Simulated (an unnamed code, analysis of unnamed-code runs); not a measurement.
# monolayer BiS2 with V_Bi

We look for the structure, spin, formation energy and gap states of neutral V_Bi in monolayer BiS2. Model: a cell of 36 host atoms with 1 Bi taken out.

Method: plane-wave PAW DFT, PBEsol; supercells relaxed in a periodic cell with vacuum, the primitive cell and the final single points with the Coulomb interaction cut along the normal, in the unnamed code.

## (1) The structure

The cell holds 35 atoms: 11 Bi and 24 S. Its edges and angles: a = 15.205 Å, b = 12.099 Å, c = 33.000 Å, α = 90.0°, β = 90.0°, γ = 105.4°. It derives from BiS2 (BiS2 monolayer (from C2/m)), repeated 2×3×1. Vacuum lies along c. Nearest the centre at fractional (0.486, 0.329, 0.486): S26 at 2.57 Å, S22 at 2.77 Å, S28 at 2.77 Å, S5 at 2.85 Å, S11 at 2.85 Å, S3 at 3.37 Å, S9 at 3.37 Å, Bi19 at 3.86 Å.

As a file:

```xyz
35
Lattice="15.2024 -0.2882 0.0000 -2.9876 11.7246 0.0000 0.0000 0.0000 33.0000" Properties=species:S:1:pos:R:3
Bi    2.3651    2.6836   16.9530
S     1.3538    0.3450   18.0514
S     4.3203    1.1009   15.6222
S     0.8071    2.2866   14.9486
S     5.4418    1.3866   17.3778
Bi    5.4053    7.6203   16.0470
Bi    1.3692    6.5918   16.9530
S     0.3579    4.2532   18.0514
S     3.3244    5.0091   15.6222
S    -0.1887    6.1948   14.9486
S     4.4460    5.2948   17.3778
Bi    4.4095   11.5285   16.0470
Bi    0.3734   10.5000   16.9530
S    -0.6379    8.1614   18.0514
S     2.3286    8.9173   15.6222
S    -1.1846   10.1031   14.9486
S     3.4501    9.2031   17.3778
Bi   14.0024    3.5680   16.0470
Bi    9.9663    2.5395   16.9530
S     8.9550    0.2008   18.0514
S    11.9215    0.9567   15.6222
S     8.4083    2.1425   14.9486
S    13.0430    1.2425   17.3778
Bi   13.0065    7.4762   16.0470
Bi    8.9704    6.4477   16.9530
S     7.9591    4.1091   18.0514
S    10.9256    4.8649   15.6222
S     7.4125    6.0507   14.9486
S    12.0472    5.1507   17.3778
Bi   12.0107   11.3844   16.0470
Bi    7.9746   10.3559   16.9530
S     6.9633    8.0173   18.0514
S     9.9298    8.7732   15.6222
S     6.4166    9.9589   14.9486
S    11.0513    9.0589   17.3778
```

The cell's shortest repeat is 12.1 Å.

## (2) The perfect sheet

One layer is cut from the bulk crystal and relaxed, atoms and in-plane cell, with the Coulomb interaction cut along the normal so that the layer doesn't feel its images.

The input, cell/input.yaml:

```yaml
crystal:
  lattice:
    - [8.189073, 0.0, 0.0]
    - [-0.998575, 3.918884, 0.0]
    - [0.0, 0.0, 26.889766]
  atoms:
    - { symbol: Bi, position: [1.0, 1.0, 0.4658301] }
    - { symbol: Bi, position: [0.3743073, 0.6871536, 0.5341699] }
    - { symbol: S, position: [0.1408434, 0.0704217, 0.5537336] }
    - { symbol: S, position: [0.5709513, 0.2854757, 0.4824819] }
    - { symbol: S, position: [0.2334639, 0.6167319, 0.4462664] }
    - { symbol: S, position: [0.8033559, 0.401678, 0.5175181] }
  periodic: [true, true, false]
basis:
  ecutwfc: 420
  xc_grid: 2
hamiltonian:
  xc: pbesol
kpoints:
  mp_grid: { grid: [9, 9, 1] }
scf:
  occupations: { method: fermi_dirac, width: 0.02 }
  max_iter: 60
relax:
  f_tol: 0.005
  max_steps: 60
  cell: {}
output:
  forces: true
checkpoint:
  write: "../cell.run"
  compress: false
  write_wavefunctions: false
  write_every: 100000
```

Run with:

```bash
$ dft run input.yaml --threads 4 --pin off --max-ram 10362MiB --backend cpu --events-out ev --progress --plain --runs-dir out
```

Numbers of over 12 decimals in the logs are rounded to 6 here.

The log of the run:

```text
[... repeated set-up lines and file paths are left out, and long positions are rounded to six places ...]
Warning: crystal.periodic: the lattice vector that does not repeat stood 0.000° off the slab's normal, 26.890 Å along it as the deck builds it. [...]
crystal.periodic: the lattice vector that does not repeat stood 0.000° off the slab's normal, 26.890 Å along it as the deck builds it. [...]
Engine: dft, x86_64-unknown-linux-gnu
Pseudopotentials: kind: paw
Pseudopotential: Bi, paw, valence charge 15, recommended cutoff 420 eV (normal), Bi.paw
Pseudopotential: S, paw, valence charge 6, recommended cutoff 420 eV (normal), S.paw
Functional definition: PBEsol
  exchange = pbesol_x
  correlation = pbesol_c
Crystal: 6 atoms, lattice volume = 949.267 Å³
Basis set: ecut = 420 eV, 18611 PW (Γ), exchange–correlation on 120×60×400 points (8 copies of the dense FFT grid, shifted against one another)
Bands: 33, of which v1, the nominal top of the filled ones, is band 27 counted from 1 (26 counted from 0)
Symmetry: 4 space group operations
Space group: C2/m (ITA 12), of the structure as read, at distance tolerance 9.8e-5 Å
k-points: 25 of 81
Non-local potential: Bi, projectors of the file, l = 0: 2, l = 1: 2, l = 2: 2, l = 3: 2
Non-local potential: S, projectors of the file, l = 0: 2, l = 1: 2, l = 2: 2
PAW form: soft (Blöchl's): semilocal exchange-correlation on the pseudo side does not see the compensation charge
PAW frozen core: Bi, regenerated for the run's functional, and the local potential with it (the file was generated under x = pbe(κ = 0.804, μ = 0.219515), c = pbe(β = 0.066725))
PAW frozen core: S, regenerated for the run's functional, and the local potential with it (the file was generated under x = pbe(κ = 0.804, μ = 0.219515), c = pbe(β = 0.066725))
PAW one-centre angular grid: Bi, 590 points (default); XC on 64 Gauss nodes
PAW one-centre angular grid: S, 110 points (default); XC on 64 Gauss nodes
Initial density: superposition of atomic densities (neutral atoms: chi_scale 0, normalization atom), corrected by the library's trained network
Initial wavefunctions: pseudopotential atomic-orbital guess
Functional: x = pbesol(κ = 0.804, μ = 0.123457), c = pbesol(β = 0.046)
SCF iter   1: F=—  HF=-28024.602804 eV  |F-HF|=—  |Δ(HF+E_count)|=         —  Δρ=2.16e-3  dr2=1.02e-1  ethr=1.77e-3  ⟨swp⟩=15.8  Hψ=5722  notcnv=0
preconditioner: auto → Resta (q_TF=auto, 1.692 Å⁻¹)  ε∞=1.7  [insulator: Δε(μ)=0.796 eV  Ē_g=8.348 eV  σ=0.020 eV  W_gap=1.00  n_scr=74 (ndim 8)  ℏωp=7.0 eV  f_vac=0.788  D(μ)=0.00/eV (n_scr^D=0)  ε∞_Penn≈1.7  vacuum switching on, ρ_ref=5.1e-3 e/Å³]
[...]
relax step  11: F+E_penalty+E_count = -28024.95712202 eV  Δ(F+E_penalty+E_count) = +1.288e-3 eV  max|allowed force component| = 2.579e-3 eV/Å  Δτ_max = 0.0000 Å  P = -0.004 N/m  Ω = 874.477 Å³  fix = [c, alpha, beta]  reactions: c -0.000 N/m; beta -0.000 N/m/rad  stress off target by 8.54e-3 N/m on what of the cell is left free  SCF on the basis re-selected at this cell (its energy is not comparable with the rows above)  (7 SCF iters)
basis re-selected at this cell: Δ(F+E_penalty+E_count) = +1.288e-3 eV, ΔP = -0.001 N/m vs the last step (what re-selecting the basis moved, of the pressure what is left beyond the Pulay correction that the steps carried, after the strain that the cell walked [...]
SCF converged after 7 iterations
Free energy (F): -28024.957122 eV
Harris-Foulkes:  -28024.957122 eV  (|F-HF|=5.82e-11)
Internal energy: -28024.957122 eV  (E = F + TS)
E sigma→0 (E₀):  -28024.957122 eV
Fermi energy:    -5.032371 eV
--- Per-component energies (eV) ---
  E_band       = -946.218097
  E_kinetic    = 1026.709359
  E_local      = -58886.835213  (includes V_loc(G=0)·N_el)
  E_nonlocal   = 1244.515092
  E_hartree    = 28449.989021
  E_xc         = -683.724999
  E_vxc        = -635.511840  (∫ρ·V_xc dr)
  E_paw        = -23355.639016  (= ΣΔE_a)
  E_vpaw       = -595.072697  (= ΣTr[D̂ρ^β])
  E_aug_tail   = -0.000912  (compensation charges beyond the density's cutoff)
  E_ewald      = 24179.602244
  E_core_change = 0.427302  (= ΣΔE_core)
  E_smearing   = -0.000000  (= −TS)
  E_closure    = 0.000000  (closes the sum)
  Σ components = -28024.957122   (vs F -28024.957122, Δ=0.00e0)
--- Forces (eV/Å), atoms counted from 1 ---
  atom   1  Bi    -0.00125806    -0.00032057     0.00175859
  atom   2  Bi     0.00125806     0.00032057    -0.00175859
  atom   3  S     -0.00098965    -0.00025217     0.00071667
  atom   4  S      0.00118019     0.00030073     0.00257925
  atom   5  S      0.00098965     0.00025217    -0.00071667
  atom   6  S     -0.00118019    -0.00030073    -0.00257925
  max |Σ_I F_I| component: 8.67e-19 eV/Å
--- 2D stress c σ (N/m, compression-positive) ---
       -0.008032      -0.002003       0.000000
       -0.002003      -0.000681       0.000000
        0.000000       0.000000      -0.000000
  P = ½ c Tr σ = -0.0044 N/m
--- Relaxed structure (10 steps of the walk, 10 accepted, 1 SCFs on fresh bases) ---
  F+E_penalty+E_count = -28024.95712202 eV   max|allowed force component| = 2.579e-3 eV/Å   (the final SCF, on the basis selected at the relaxed cell)
  cell:  # Å, volume = 874.4769 Å³
    - [7.601205, -0.144111, 0]
    - [-0.995855, 3.908208, 0]
    - [0, 0, 29.579536]
  atoms:
    - { symbol: Bi, position: [0.971254, 0.985627, 0.439218] }
    - { symbol: Bi, position: [0.403053, 0.701527, 0.469849] }
    - { symbol: S, position: [0.190584, 0.095292, 0.506980] }
    - { symbol: S, position: [0.608207, 0.304103, 0.424859] }
    - { symbol: S, position: [0.183723, 0.591861, 0.402086] }
    - { symbol: S, position: [0.766101, 0.383050, 0.484208] }
```

Wall time 86 s (4 threads of Intel Xeon 6975P-C (Granite Rapids), shared host); peak memory 1.7 GiB.

The in-plane vectors went from 8.189 and 4.044 Å, as in the bulk, to 7.603 and 4.033 Å; the layer is 3.10 Å thick between its outer atoms.

## (3) Does the sheet stay flat and symmetric?

The defect-free supercell is relaxed from atoms displaced by 0.08 Å at random. A buckling or a charge-density wave of the sheet itself would otherwise be counted to the defect.

The input, pristine.relax/input.yaml:

```yaml
crystal:
  lattice:
    - [15.2024095736, -0.2882211005, 0.0]
    - [-2.9875636694, 11.7246243129, 0.0]
    - [0.0, 0.0, 15.0]
  atoms:
    - { symbol: Bi, position: [0.4856269935, 0.3285423312, 0.4697983291] }
    - { symbol: Bi, position: [0.2015266399, 0.2338422133, 0.5302016709] }
    - { symbol: S, position: [0.0952921641, 0.0317640547, 0.6034241994] }
    - { symbol: S, position: [0.3041033319, 0.1013677773, 0.4414824873] }
[... 26 atom lines left out ...]
    - { symbol: Bi, position: [0.9856269935, 0.9952089978, 0.4697983291] }
    - { symbol: Bi, position: [0.7015266399, 0.90050888, 0.5302016709] }
    - { symbol: S, position: [0.5952921641, 0.6984307214, 0.6034241994] }
    - { symbol: S, position: [0.8041033319, 0.768034444, 0.4414824873] }
    - { symbol: S, position: [0.5918614693, 0.8639538231, 0.3965758006] }
    - { symbol: S, position: [0.8830503015, 0.7943501005, 0.5585175127] }
basis:
  ecutwfc: 420
  xc_grid: 2
hamiltonian:
  xc: pbesol
kpoints:
  mp_grid: { grid: [2, 1, 1] }
scf:
  occupations: { method: fermi_dirac, width: 0.01 }
  max_iter: 60
output:
  forces: true
relax:
  f_tol: 0.015
  max_steps: 100
  random_displacement: { amplitude: 0.08, seed: 9161 }
```

The log of the run:

```text
[...]
Crystal: 36 atoms, lattice volume = 2660.722 Å³
Basis set: ecut = 420 eV, 52059 PW (Γ), exchange–correlation on 216×162×216 points (8 copies of the dense FFT grid, shifted against one another)
Bands: 198, of which v1, the nominal top of the filled ones, is band 162 counted from 1 (161 counted from 0)
Symmetry: 1 space group operations
k-points: 2
[...]
SCF iter   1: F=—  HF=-168148.905760 eV  |F-HF|=—  |Δ(HF+E_count)|=         —  Δρ=2.80e-3  dr2=4.16e-1  ethr=1.77e-3  ⟨swp⟩=9.0  Hψ=1875  notcnv=0  defer=1
[...]
SCF iter   8: F=-168148.818680 eV  HF=-168148.818679 eV  |F-HF|=1.10e-6  |Δ(HF+E_count)|=   5.14e-6  Δρ=6.94e-6  dr2=2.46e-6  ethr=1.74e-9  ⟨swp⟩=4.0  Hψ=1316  notcnv=0
SCF 1 converged in 8 iterations: F = -168148.818680 eV  dr2 = 2.46e-6
[...]
- { symbol: Bi, position: [0.486859, 0.663220, 0.469486] }
    - { symbol: Bi, position: [0.201527, 0.567576, 0.531746] }
    - { symbol: S, position: [0.095233, 0.365315, 0.605223] }
    - { symbol: S, position: [0.303325, 0.435390, 0.442407] }
    - { symbol: S, position: [0.092888, 0.531109, 0.397856] }
    - { symbol: S, position: [0.384937, 0.462131, 0.557719] }
    - { symbol: Bi, position: [0.486621, 0.996545, 0.469421] }
    - { symbol: Bi, position: [0.201459, 0.900940, 0.532005] }
[...]
- { symbol: Bi, position: [0.986355, 0.329469, 0.471450] }
    - { symbol: Bi, position: [0.701125, 0.234550, 0.531963] }
[...]
- { symbol: Bi, position: [0.986558, 0.662814, 0.471052] }
    - { symbol: Bi, position: [0.701255, 0.568203, 0.531372] }
[...]
- { symbol: Bi, position: [0.986642, 0.996221, 0.470643] }
    - { symbol: Bi, position: [0.701029, 0.901605, 0.531654] }
    - { symbol: S, position: [0.594241, 0.699107, 0.604183] }
    - { symbol: S, position: [0.803803, 0.769450, 0.443505] }
    - { symbol: S, position: [0.593709, 0.865631, 0.396889] }
    - { symbol: S, position: [0.884596, 0.795676, 0.559357] }
[key lines of the parts left out:]
SCF converged after 3 iterations
Free energy (F): -168149.597649 eV
Fermi energy:    -0.699114 eV
```

Run time: 40 s. Hardware: 4 threads; peak memory 5.2 GiB; 2.5 min of CPU time.

At a 2×1×1 Γ-centred mesh the symmetric supercell lies within 5 meV an atom of the primitive cell's dense mesh.

It ends 0.004 eV below the symmetric cell, so the symmetric sheet is kept as the host.

## (4) Band edges against the vacuum level

With the interaction cut along the normal, the potential far from the sheet is the zero of energy, so band edges and defect states of different cells share one scale, as long as a cell has no dipole along the normal.

The input, host/input.yaml:

```yaml
crystal:
  lattice:
    - [7.6012047868, -0.1441105503, 0.0]
    - [-0.9958545565, 3.9082081043, 0.0]
    - [0.0, 0.0, 33.0]
  atoms:
    - { symbol: Bi, position: [0.9712539869, 0.9856269935, 0.4862719678] }
    - { symbol: Bi, position: [0.4030532797, 0.7015266399, 0.5137280322] }
    - { symbol: S, position: [0.1905843282, 0.0952921641, 0.5470109997] }
    - { symbol: S, position: [0.6082066637, 0.3041033319, 0.4734011306] }
    - { symbol: S, position: [0.1837229385, 0.5918614693, 0.4529890003] }
    - { symbol: S, position: [0.766100603, 0.3830503015, 0.5265988694] }
  periodic: [true, true, false]
basis:
  ecutwfc: 420
  xc_grid: 2
hamiltonian:
  xc: pbesol
kpoints:
  mp_grid: { grid: [4, 3, 1] }
  band_path: { path: [VBM, CBM], npoints: 1 }
scf:
  occupations: { method: fixed }
  max_iter: 60
output:
  forces: true
  eigenvalues: true
  write_potential: true
  volumetric_format: npy
```

The log of the run:

```text
[...]
Warning: crystal.symmetry: narrowed to the stabiliser of the k-point mesh — unitary ops 4 → 2; [...]
[...]
Crystal: 6 atoms, lattice volume = 975.598 Å³
Basis set: ecut = 420 eV, 19113 PW (Γ), exchange–correlation on 108×54×450 points (8 copies of the dense FFT grid, shifted against one another)
Bands: 33, of which v1, the nominal top of the filled ones, is band 27 counted from 1 (26 counted from 0)
Symmetry: 2 space group operations
k-points: 7 of 12
[...]
SCF iter   1: F=—  HF=-28024.944572 eV  |F-HF|=—  |Δ(HF+E_count)|=         —  Δρ=1.87e-3  dr2=6.91e-2  ethr=1.77e-3  ⟨swp⟩=8.0  Hψ=1204  notcnv=0  defer=27
[...]
SCF iter   8: F=-28024.932294 eV  HF=-28024.932294 eV  |F-HF|=5.12e-8  |Δ(HF+E_count)|=   4.11e-7  Δρ=1.16e-6  dr2=1.49e-8  ethr=1.85e-10  ⟨swp⟩=31.3  Hψ=3041  notcnv=0
SCF 1 converged in 8 iterations: F = -28024.932294 eV  dr2 = 1.49e-8
[...]
NSCF: frozen V_eff on 20 k-points
[...]
SCF converged after 8 iterations
Free energy (F): -28024.932294 eV
[...]
Internal energy: -28024.932294 eV  (E = F + TS)
E sigma→0 (E₀):  -28024.932294 eV
Fermi energy:    -5.704014 eV
[...]
--- Forces (eV/Å), atoms counted from 1 ---
  atom   1  Bi     0.03905087     0.01007098     0.02571847
  atom   2  Bi    -0.03905087    -0.01007098    -0.02571847
  atom   3  S     -0.00794441    -0.00188570    -0.00610473
  atom   4  S     -0.02406739    -0.00644341     0.00482961
  atom   5  S      0.00794441     0.00188570     0.00610473
  atom   6  S      0.02406739     0.00644341    -0.00482961
  max |Σ_I F_I| component: 8.67e-19 eV/Å
--- Band table (eV; the first three rows and the last of 7) ---
[...]
[... further k-points left out ...]
```

Elapsed: 14 s, on 4 threads; peak memory 1.4 GiB; 54 s of CPU time.

The band edges were searched for over the zone, on the density of this mesh. The valence top lies 5.70 eV and the conduction bottom 4.34 eV below the vacuum level: a gap of 1.36 eV.

(Part 1 of 3 ends here.)

[Logs are printed without paths, hosts, clocks, repeated set-up lines and the standing remarks that a program may print on its own settings, such as how far it seeks lower states.]

[Hosts, paths, dates, database ids (printed as entryN), source tags and the programs' standing remarks are cut or masked in the printed files.]

[Maps of the electrostatic potential energy from the unnamed code leave out the sawtooth potential of an applied field or a dipole correction, so their vacuum need not be flat.]
